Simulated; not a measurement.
# BiCl3 bilayer (AA) in a perpendicular field

Aim: how the BiCl3 bilayer (AA) screens a field along its normal, and what the field does to its bands. A positive field points along +c.

Main program and level: unnamed code; plane-wave DFT, PBE-D3(BJ), built-in PAW.

## Step 1: The structure

The cell holds 16 atoms: 12 Cl and 4 Bi. Its edges and angles: a = 6.191 Å, b = 6.191 Å, c = 48.446 Å, α = 90.0°, β = 90.0°, γ = 120.0°. Regions: layer 1: BiCl3, 8 atoms (6 Cl and 2 Bi); layer 2: BiCl3, 8 atoms (6 Cl and 2 Bi). Vacuum lies along c.

## Step 2: Relaxing the slab

The starting cell is a guess, so the in-plane lattice and the atoms are relaxed first, with the slab cut off from its images along the normal.

Contents of input.yaml:

```yaml
crystal:
  lattice:
    - [6.191, 0.0, 0.0]
    - [-3.0955, 5.3615632748, 0.0]
    - [0.0, 0.0, 48.446192002]
  atoms:
    - { symbol: Cl, position: [0.64, 0.0, 0.4097329259] }
    - { symbol: Cl, position: [0.0, 0.64, 0.4097329259] }
    - { symbol: Cl, position: [0.36, 0.36, 0.4097329259] }
    - { symbol: Bi, position: [0.3333333333, 0.6666666667, 0.4388693337] }
    - { symbol: Bi, position: [0.6666666667, 0.3333333333, 0.4388693337] }
    - { symbol: Cl, position: [0.36, 0.0, 0.4680057413] }
    - { symbol: Cl, position: [0.0, 0.36, 0.4680057413] }
    - { symbol: Cl, position: [0.64, 0.64, 0.4680057413] }
    - { symbol: Cl, position: [0.64, 0.0, 0.5319942587] }
    - { symbol: Cl, position: [0.0, 0.64, 0.5319942587] }
    - { symbol: Cl, position: [0.36, 0.36, 0.5319942587] }
    - { symbol: Bi, position: [0.3333333333, 0.6666666667, 0.5611306663] }
    - { symbol: Bi, position: [0.6666666667, 0.3333333333, 0.5611306663] }
    - { symbol: Cl, position: [0.36, 0.0, 0.5902670741] }
    - { symbol: Cl, position: [0.0, 0.36, 0.5902670741] }
    - { symbol: Cl, position: [0.64, 0.64, 0.5902670741] }
  periodic: [true, true, false]
kpoints:
  mp_grid: { grid: [6, 6, 1] }
hamiltonian:
  xc: pbe
  dispersion: d3bj
scf:
  occupations: { method: fermi_dirac, width: 0.05 }
  convergence: { dr2_threshold: 1.0e-09 }
relax:
  f_tol: 0.004
  max_steps: 90
  cell: {}
output:
  write_potential: true
  write_density: true
  volumetric_format: npy
```

On the command line:

```bash
dft run input.yaml --threads 4 --pin off --max-ram 12288MiB --backend cpu --events-out ev --progress --plain --runs-dir out
```

Numbers of over 12 decimals in the logs are rounded to 6 here.

What it wrote:

```text
Warning: relax.cell: scf.convergence.dr2_threshold = 1e-9 eV is looser than the 4.55296027185e-10 eV advised for a relaxation that steers and ends on the stress (1e-10 eV for each atom of the cell: 16, times the square of relax.cell.stress_2d_tol = 0.05 N/m over 18.7 Å (the atoms' height at the walk's start and 5 Å past either face), 2.667e-2 GPa, over a crystal's default 0.05). What an SCF threshold leaves in a stress goes as its square root, and in the free energy as the threshold itself, and one threshold admits the most on a small cell: [figures from the program's tests cut] Set scf.convergence.dr2_threshold to 4.55296027185e-10 eV or tighter. [rest of the remark cut]
Engine: dft, aarch64-unknown-linux-gnu
Pseudopotentials: kind: paw
Pseudopotential: Cl, paw, valence charge 7, recommended cutoff 420 eV (normal), Cl.paw
Pseudopotential: Bi, paw, valence charge 15, recommended cutoff 420 eV (normal), Bi.paw
Functional definition: PBE
  parameter kappa = 0.804
  parameter beta = 0.066725
  exchange = pbe_x(kappa = kappa, mu = beta*pi^2/3)
  correlation = pbe_c(beta = beta)
Crystal: 16 atoms, lattice volume = 1608.096 Å³
Basis set: ecut = 420 eV, 31535 PW (Γ), exchange–correlation on 90×90×648 points (8 copies of the dense FFT grid, shifted against one another)
Bands: 88, of which v1, the nominal top of the filled ones, is band 72 counted from 1 (71 counted from 0)
Symmetry: 12 space group operations
Space group: P-31m (ITA 162), of the structure as read, at distance tolerance 1.2e-4 Å
k-points: 7 of 36
Non-local potential: Cl, projectors of the file, l = 0: 2, l = 1: 2, l = 2: 2
Non-local potential: Bi, projectors of the file, l = 0: 2, l = 1: 2, l = 2: 2, l = 3: 2
PAW form: soft (Blöchl's): semilocal exchange-correlation on the pseudo side does not see the compensation charge
PAW one-centre angular grid: Cl, 110 points (default); XC on 64 Gauss nodes
PAW one-centre angular grid: Bi, 590 points (default); XC on 64 Gauss nodes
Initial density: superposition of atomic densities (neutral atoms: chi_scale 0, normalization atom), corrected by the library's trained network
Initial wavefunctions: pseudopotential atomic-orbital guess
Functional: x = pbe(κ = 0.804, μ = 0.219515), c = pbe(β = 0.066725)
SCF iter   1: F=—  HF=-62547.932320 eV  |F-HF|=—  |Δ(HF+E_count)|=         —  Δρ=1.29e-3  dr2=4.64e-2  ethr=1.77e-3  ⟨swp⟩=19.9  Hψ=4612  notcnv=0  defer=6
preconditioner: auto → Resta (q_TF=auto, 1.825 Å⁻¹)  ε∞=1.6  [insulator: Δε(μ)=3.333 eV  Ē_g=11.902 eV  σ=0.050 eV  W_gap=1.00  n_scr=154 (ndim 8)  ℏωp=9.4 eV  f_vac=0.746  D(μ)=0.00/eV (n_scr^D=0)  ε∞_Penn≈1.6  vacuum switching on, ρ_ref=1.0e-2 e/Å³]
SCF iter   2: F=—  HF=-62547.931351 eV  |F-HF|=—  |Δ(HF+E_count)|=   9.69e-4  Δρ=7.04e-4  dr2=2.75e-2  ethr=3.22e-5  ⟨swp⟩=3.6  Hψ=1554  notcnv=0  defer=71
SCF iter   3: F=—  HF=-62547.928689 eV  |F-HF|=—  |Δ(HF+E_count)|=   2.66e-3  Δρ=3.80e-4  dr2=4.50e-3  ethr=1.91e-5  ⟨swp⟩=3.0  Hψ=1069  notcnv=0  defer=71
SCF iter   4: F=—  HF=-62547.929557 eV  |F-HF|=—  |Δ(HF+E_count)|=   8.68e-4  Δρ=1.76e-4  dr2=5.36e-4  ethr=3.13e-6  ⟨swp⟩=3.0  Hψ=1021  notcnv=0  defer=71
SCF iter   5: F=—  HF=-62547.930140 eV  |F-HF|=—  |Δ(HF+E_count)|=   5.83e-4  Δρ=4.17e-5  dr2=2.77e-5  ethr=3.72e-7  ⟨swp⟩=3.6  Hψ=1328  notcnv=0  defer=71
SCF iter   6: F=—  HF=-62547.930145 eV  |F-HF|=—  |Δ(HF+E_count)|=   5.22e-6  Δρ=1.25e-5  dr2=2.57e-6  ethr=1.93e-8  ⟨swp⟩=3.0  Hψ=1267  notcnv=0  defer=71
SCF iter   7: F=—  HF=-62547.930723 eV  |F-HF|=—  |Δ(HF+E_count)|=   5.78e-4  Δρ=3.61e-6  dr2=3.03e-7  ethr=1.78e-9  ⟨swp⟩=2.6  Hψ=1215  notcnv=0  defer=71
SCF iter   8: F=—  HF=-62547.930724 eV  |F-HF|=—  |Δ(HF+E_count)|=   5.00e-7  Δρ=1.09e-6  dr2=2.46e-8  ethr=2.11e-10  ⟨swp⟩=3.0  Hψ=1318  notcnv=0  defer=71
SCF iter   9: F=-62547.930724 eV  HF=-62547.930724 eV  |F-HF|=6.81e-9  |Δ(HF+E_count)|=   1.34e-7  Δρ=2.51e-7  dr2=6.05e-10  ethr=1.00e-12  ⟨swp⟩=11.7  Hψ=5975  notcnv=0
SCF 1 converged in 9 iterations: F = -62547.930724 eV  dr2 = 6.05e-10
  greatest PAW one-centre occupation: 0.992 electrons in one spin orbital (limit 2), on the Bi atom at site 12 (counted from 0), in its partial waves of l = 2
relax step   1: F+E_penalty+E_count = -62547.93072392 eV  Δ(F+E_penalty+E_count) = +0.000e0 eV  max|allowed force component| = 3.884e0 eV/Å  Δτ_max = 0.0000 Å  P = +34.701 N/m  Ω = 1608.096 Å³  fix = [c, alpha, beta]  reactions: c +0.000 N/m  (9 SCF iters, accepted)
Crystal: 16 atoms, lattice volume = 1685.415 Å³
Basis set: ecut = 420 eV, 33053 PW (Γ), exchange–correlation on 90×90×648 points (8 copies of the dense FFT grid, shifted against one another)
Initial density: handed on by an earlier stage of this run
Initial wavefunctions: those handed on with the density
iter 1 solved again at ethr=8.53e-4 eV; its pass at ethr=3.10e-3 eV (dr2=1.23e0 eV) is discarded
SCF iter   1: F=—  HF=-62557.046202 eV  |F-HF|=—  |Δ(HF+E_count)|=         —  Δρ=5.05e-3  dr2=1.22e0  ethr=8.53e-4  ⟨swp⟩=2.1  Hψ=4230  notcnv=0
preconditioner: auto → Resta (q_TF=auto, 1.811 Å⁻¹)  ε∞=1.7  [insulator: Δε(μ)=3.602 eV  Ē_g=10.922 eV  σ=0.050 eV  W_gap=1.00  n_scr=152 (ndim 8)  ℏωp=9.2 eV  f_vac=0.740  D(μ)=0.00/eV (n_scr^D=0)  ε∞_Penn≈1.7  vacuum switching on, ρ_ref=8.7e-3 e/Å³]
SCF iter   2: F=—  HF=-62556.706299 eV  |F-HF|=—  |Δ(HF+E_count)|=   3.40e-1  Δρ=2.12e-3  dr2=9.12e-2  ethr=8.47e-4  ⟨swp⟩=4.9  Hψ=1290  notcnv=0  defer=1
SCF iter   3: F=—  HF=-62556.695040 eV  |F-HF|=—  |Δ(HF+E_count)|=   1.13e-2  Δρ=9.74e-4  dr2=1.38e-2  ethr=6.33e-5  ⟨swp⟩=3.7  Hψ=1276  notcnv=0  defer=25
SCF iter   4: F=—  HF=-62556.697126 eV  |F-HF|=—  |Δ(HF+E_count)|=   2.09e-3  Δρ=4.87e-4  dr2=1.90e-2  ethr=9.58e-6  ⟨swp⟩=3.4  Hψ=1429  notcnv=0  defer=29
SCF iter   5: F=—  HF=-62556.694570 eV  |F-HF|=—  |Δ(HF+E_count)|=   2.56e-3  Δρ=1.58e-4  dr2=5.20e-4  ethr=9.58e-6  ⟨swp⟩=2.1  Hψ=777  notcnv=0  defer=30
SCF iter   6: F=—  HF=-62556.694749 eV  |F-HF|=—  |Δ(HF+E_count)|=   1.80e-4  Δρ=6.28e-5  dr2=5.68e-5  ethr=3.61e-7  ⟨swp⟩=3.3  Hψ=1256  notcnv=0  defer=30
SCF iter   7: F=—  HF=-62556.694724 eV  |F-HF|=—  |Δ(HF+E_count)|=   2.54e-5  Δρ=1.74e-5  dr2=5.74e-6  ethr=3.94e-8  ⟨swp⟩=2.9  Hψ=1167  notcnv=0  defer=30
SCF iter   8: F=—  HF=-62556.695251 eV  |F-HF|=—  |Δ(HF+E_count)|=   5.27e-4  Δρ=4.41e-6  dr2=2.63e-7  ethr=3.98e-9  ⟨swp⟩=3.0  Hψ=1208  notcnv=0  defer=30
SCF iter   9: F=—  HF=-62556.695251 eV  |F-HF|=—  |Δ(HF+E_count)|=   2.89e-7  Δρ=1.23e-6  dr2=1.58e-8  ethr=1.83e-10  ⟨swp⟩=3.3  Hψ=1362  notcnv=0  defer=30
[...]
relax step  10: F+E_penalty+E_count = -62558.77258472 eV  Δ(F+E_penalty+E_count) = -1.245e-3 eV  max|allowed force component| = 1.675e-3 eV/Å  Δτ_max = 0.0123 Å  P = +0.009 N/m  Ω = 2032.883 Å³  energy of the carried Pulay correction = -3.194e-4 eV  fix = [c, alpha, beta]  reactions: c +0.000 N/m  (9 SCF iters, accepted)
iter 1 solved again at ethr=8.77e-7 eV; its pass at ethr=3.10e-3 eV (dr2=1.26e-3 eV) is discarded
SCF iter   1: F=—  HF=-62558.770917 eV  |F-HF|=—  |Δ(HF+E_count)|=         —  Δρ=1.83e-5  dr2=2.07e-7  ethr=8.77e-7  ⟨swp⟩=5.7  Hψ=6381  notcnv=0
eigensolver tolerance schedule: the retry pair's looser diagonalisation over-reported the residual by 6098.94 of it (diagonalisation noise at an unbounded share of the residual, at the tolerance the schedule requests for it); recorded, not acted on — ethr = c·dr2/N_el stays at c = 1.0e-1
preconditioner: auto → Resta (q_TF=auto, 1.755 Å⁻¹)  ε∞=1.7  [insulator: Δε(μ)=3.239 eV  Ē_g=10.100 eV  σ=0.050 eV  W_gap=1.00  n_scr=152 (ndim 8)  ℏωp=8.4 eV  f_vac=0.742  D(μ)=0.00/eV (n_scr^D=0)  ε∞_Penn≈1.7  vacuum switching on, ρ_ref=7.4e-3 e/Å³]
SCF iter   2: F=—  HF=-62558.772331 eV  |F-HF|=—  |Δ(HF+E_count)|=   1.41e-3  Δρ=9.19e-6  dr2=7.35e-8  ethr=1.44e-10  ⟨swp⟩=5.3  Hψ=2442  notcnv=0
SCF iter   3: F=—  HF=-62558.772734 eV  |F-HF|=—  |Δ(HF+E_count)|=   4.03e-4  Δρ=3.92e-6  dr2=1.39e-8  ethr=5.10e-11  ⟨swp⟩=3.4  Hψ=1346  notcnv=0
SCF iter   4: F=—  HF=-62558.772899 eV  |F-HF|=—  |Δ(HF+E_count)|=   1.65e-4  Δρ=4.14e-7  dr2=1.60e-9  ethr=9.64e-12  ⟨swp⟩=3.3  Hψ=1302  notcnv=0  defer=2
SCF iter   5: F=—  HF=-62558.772906 eV  |F-HF|=—  |Δ(HF+E_count)|=   6.55e-6  Δρ=1.32e-7  dr2=1.45e-9  ethr=1.00e-12  ⟨swp⟩=29.7  Hψ=5652  notcnv=0
iter 6 met the thresholds in force, and the SCF goes on: an eigenvalue changes by 1.77 meV, over its tolerance of 1.03 meV (output.eigenvalues, Limitations)
SCF iter   6: F=-62558.772906 eV  HF=-62558.772906 eV  |F-HF|=1.14e-8  |Δ(HF+E_count)|=   1.25e-7  Δρ=4.68e-8  dr2=6.93e-11  ethr=1.00e-12  ⟨swp⟩=10.4  Hψ=3936  notcnv=0
SCF iter   7: F=-62558.772906 eV  HF=-62558.772906 eV  |F-HF|=2.76e-8  |Δ(HF+E_count)|=   1.72e-8  Δρ=1.42e-8  dr2=4.36e-12  ethr=1.00e-12  ⟨swp⟩=7.7  Hψ=3455  notcnv=0
SCF 11 converged in 7 iterations: F = -62558.772906 eV  dr2 = 4.36e-12
relax step  11: F+E_penalty+E_count = -62558.77290571 eV  Δ(F+E_penalty+E_count) = -3.210e-4 eV  max|allowed force component| = 1.679e-3 eV/Å  Δτ_max = 0.0000 Å  P = +0.008 N/m  Ω = 2032.883 Å³  fix = [c, alpha, beta]  reactions: c +0.000 N/m  stress off target by 8.13e-3 N/m on what of the cell is left free  SCF on the basis re-selected at this cell (its energy is not comparable with the rows above)  (7 SCF iters)
basis re-selected at this cell: Δ(F+E_penalty+E_count) = -3.210e-4 eV, ΔP = -0.001 N/m vs the last step (what re-selecting the basis moved, of the pressure what is left beyond the Pulay correction that the steps carried, after the strain that the cell walked since its last selection, with what the two solves' SCF thresholds leave and, on support functions, any second-order correction that the steps lacked; it is no m [...]
WARN: The output density's exchange-correlation potential varies sharply where the density is thin. Do not read a vacuum level from v_tot or v_xc, or from such a field of the output density. On a cell that repeats whose density bears no net charge and no dipole along the vacuum's axis use v_es (v_loc + v_h of the components); under efield.dipole_correction with no amplitude use v_es + v_field, which holds any externa [...]
SCF converged after 7 iterations
an eigenvalue changed by more than its tolerance at an iteration that met the thresholds in force, so the SCF went on 1 time: the last check found none over its tolerance
Free energy (F): -62558.772906 eV
Harris-Foulkes:  -62558.772906 eV  (|F-HF|=2.76e-8)
Internal energy: -62558.772906 eV  (E = F + TS)
E sigma→0 (E₀):  -62558.772906 eV
Fermi energy:    -5.988146 eV
--- Per-component energies (eV) ---
  E_band       = -2488.017160
  E_kinetic    = 3125.729059
  E_local      = -384151.251780  (includes V_loc(G=0)·N_el)
  E_nonlocal   = 2596.155183
  E_hartree    = 189541.620874
  E_xc         = -1890.871454
  E_vxc        = -2039.284740  (∫ρ·V_xc dr)
  E_paw        = -50559.109818  (= ΣΔE_a)
  E_vpaw       = -1102.606602  (= ΣTr[D̂ρ^β])
  E_aug_tail   = -0.000577  (compensation charges beyond the density's cutoff)
  E_ewald      = 178781.741660
  E_disp       = -2.786053  (pairwise vdW)
  E_smearing   = -0.000000  (= −TS)
  E_closure    = 0.000000  (closes the sum)
  Σ components = -62558.772906   (vs F -62558.772906, Δ=0.00e0)
--- Forces (eV/Å), atoms counted from 1 ---
  atom   1  Cl    -0.00088739    -0.00000000     0.00121911
  atom   2  Cl     0.00044369    -0.00076850     0.00121911
  atom   3  Cl     0.00044369     0.00076850     0.00121911
  atom   4  Bi     0.00000000     0.00000000    -0.00167870
  atom   5  Bi     0.00000000    -0.00000000    -0.00167870
  atom   6  Cl     0.00019789     0.00000000    -0.00018915
  atom   7  Cl    -0.00009895     0.00017138    -0.00018915
  atom   8  Cl    -0.00009895    -0.00017138    -0.00018915
  atom   9  Cl    -0.00019789    -0.00000000     0.00018915
  atom  10  Cl     0.00009895    -0.00017138     0.00018915
  atom  11  Cl     0.00009895     0.00017138     0.00018915
  atom  12  Bi     0.00000000     0.00000000     0.00167870
  atom  13  Bi     0.00000000    -0.00000000     0.00167870
  atom  14  Cl     0.00088739    -0.00000000    -0.00121911
  atom  15  Cl    -0.00044369     0.00076850    -0.00121911
  atom  16  Cl    -0.00044369    -0.00076850    -0.00121911
  max |Σ_I F_I| component: 1.95e-18 eV/Å
--- 2D stress c σ (N/m, compression-positive) ---
        0.008128      -0.000000       0.000000
       -0.000000       0.008128      -0.000000
        0.000000      -0.000000       0.000000
  P = ½ c Tr σ = 0.0081 N/m
--- Band table (eV; the first three rows and the last of 7) ---
  k-point 0: bands = [... 68 lower, -8.0787, -7.8800, -7.7618, -7.6662, -4.4272, -4.3193, -3.4850, -3.4850, ... 12 higher]
  k-point 1: bands = [... 68 lower, -7.9261, -7.8462, -7.7608, -7.6955, -4.2808, -4.1915, -3.4968, -3.4642, ... 12 higher]
  k-point 2: bands = [... 68 lower, -7.8178, -7.8167, -7.7897, -7.7623, -4.0474, -3.9670, -3.5553, -3.5177, ... 12 higher]
  k-point 6: bands = [... 68 lower, -7.9461, -7.9461, -7.7576, -7.7576, -3.9503, -3.9503, -3.7959, -3.7959, ... 12 higher]
  ° read free of the cell's end (the report's vacuum.weakly_bound_levels)
--- Relaxed structure (9 steps of the walk, 9 accepted, 2 SCFs on fresh bases) ---
  F+E_penalty+E_count = -62558.77290571 eV   max|allowed force component| = 1.679e-3 eV/Å   (the final SCF, on the basis selected at the relaxed cell)
  cell:  # Å, volume = 2032.8833 Å³
    - [6.960831, 0.0, 0]
    - [-3.480415, 6.028256, 0]
    - [0, 0, 48.446192002]
  atoms:
    - { symbol: Cl, position: [0.640403, 3.6399158425325775e-19, 0.405416] }
    - { symbol: Cl, position: [1.6653345369377348e-16, 0.640403, 0.405416] }
    - { symbol: Cl, position: [0.359597, 0.359597, 0.405416] }
    - { symbol: Bi, position: [0.333333, 0.666667, 0.438054] }
    - { symbol: Bi, position: [0.666667, 0.333333, 0.438054] }
    - { symbol: Cl, position: [0.341555, 3.639915842532625e-19, 0.469217] }
    - { symbol: Cl, position: [2.7755575615628914e-17, 0.341555, 0.469217] }
    - { symbol: Cl, position: [0.658445, 0.658445, 0.469217] }
    - { symbol: Cl, position: [0.658445, 3.6399158425325563e-19, 0.530783] }
    - { symbol: Cl, position: [0, 0.658445, 0.530783] }
    - { symbol: Cl, position: [0.341555, 0.341555, 0.530783] }
    - { symbol: Bi, position: [0.333333, 0.666667, 0.561946] }
    - { symbol: Bi, position: [0.666667, 0.333333, 0.561946] }
    - { symbol: Cl, position: [0.359597, 3.6399158425326136e-19, 0.594584] }
    - { symbol: Cl, position: [8.326672684688674e-17, 0.359597, 0.594584] }
    - { symbol: Cl, position: [0.640403, 0.640403, 0.594584] }
```

It took 4.6 min on 4 threads of Arm Neoverse V1, shared host; peak memory 4.5 GiB.

Relaxation path:

```tsv
step	energy less that of the first step (eV)	largest force component (eV/Å)	volume (Å³)
1	0.0000	3.8836	1608.10
2	-8.7645	1.0397	1685.41
3	-10.3752	0.3431	1817.95
4	-10.7550	0.0517	1957.60
5	-10.8041	0.0397	2014.99
6	-10.8114	0.0185	2015.87
7	-10.8121	0.0036	2018.20
8	-10.8122	0.0013	2018.13
9*	-10.8406	0.0008	2018.13
10	-10.8419	0.0017	2032.88
11*	-10.8422	0.0017	2032.88
```

Relaxation steps marked * repeat the geometry before them on a plane-wave basis chosen anew for their cell, so energy and pressure can jump there.

The run keeps the 12 symmetry operations that it works with, so distortions that break them were not tested.

```tsv
cell as run	before	after	change
a (Å)	6.191	6.961	+12.4 %
b (Å)	6.191	6.961	+12.4 %
```

The atoms that moved most (Å, along periodic axes as changes of fractional coordinates times the final cell, across vacuum about the mean position):

```tsv
atom	dx	dy	dz	length
Cl16	0.001	0.002	0.209	0.209
Cl14	-0.003	0.000	0.209	0.209
Cl15	0.001	-0.002	0.209	0.209
Cl3	-0.001	-0.002	-0.209	0.209
Cl2	-0.001	0.002	-0.209	0.209
Cl1	0.003	0.000	-0.209	0.209
Cl9	0.128	0.000	-0.059	0.141
Cl10	-0.064	0.111	-0.059	0.141
```

This step gave:

* gap on the k-mesh: 3.239 eV

The lattice constant a goes from 6.191 to 6.961 Å.

[end of part 1 of 3]

[Logs are printed without paths, hosts, clocks, repeated set-up lines and the standing remarks that a program may print on its own settings, such as how far it seeks lower states.]

[Hosts, paths, dates, database ids (printed as entryN), source tags and the programs' standing remarks are cut or masked in the printed files.]

[Maps of the electrostatic potential energy from the program leave out the sawtooth potential of an applied field or a dipole correction, so their vacuum need not be flat; planar profiles and work functions include it.]
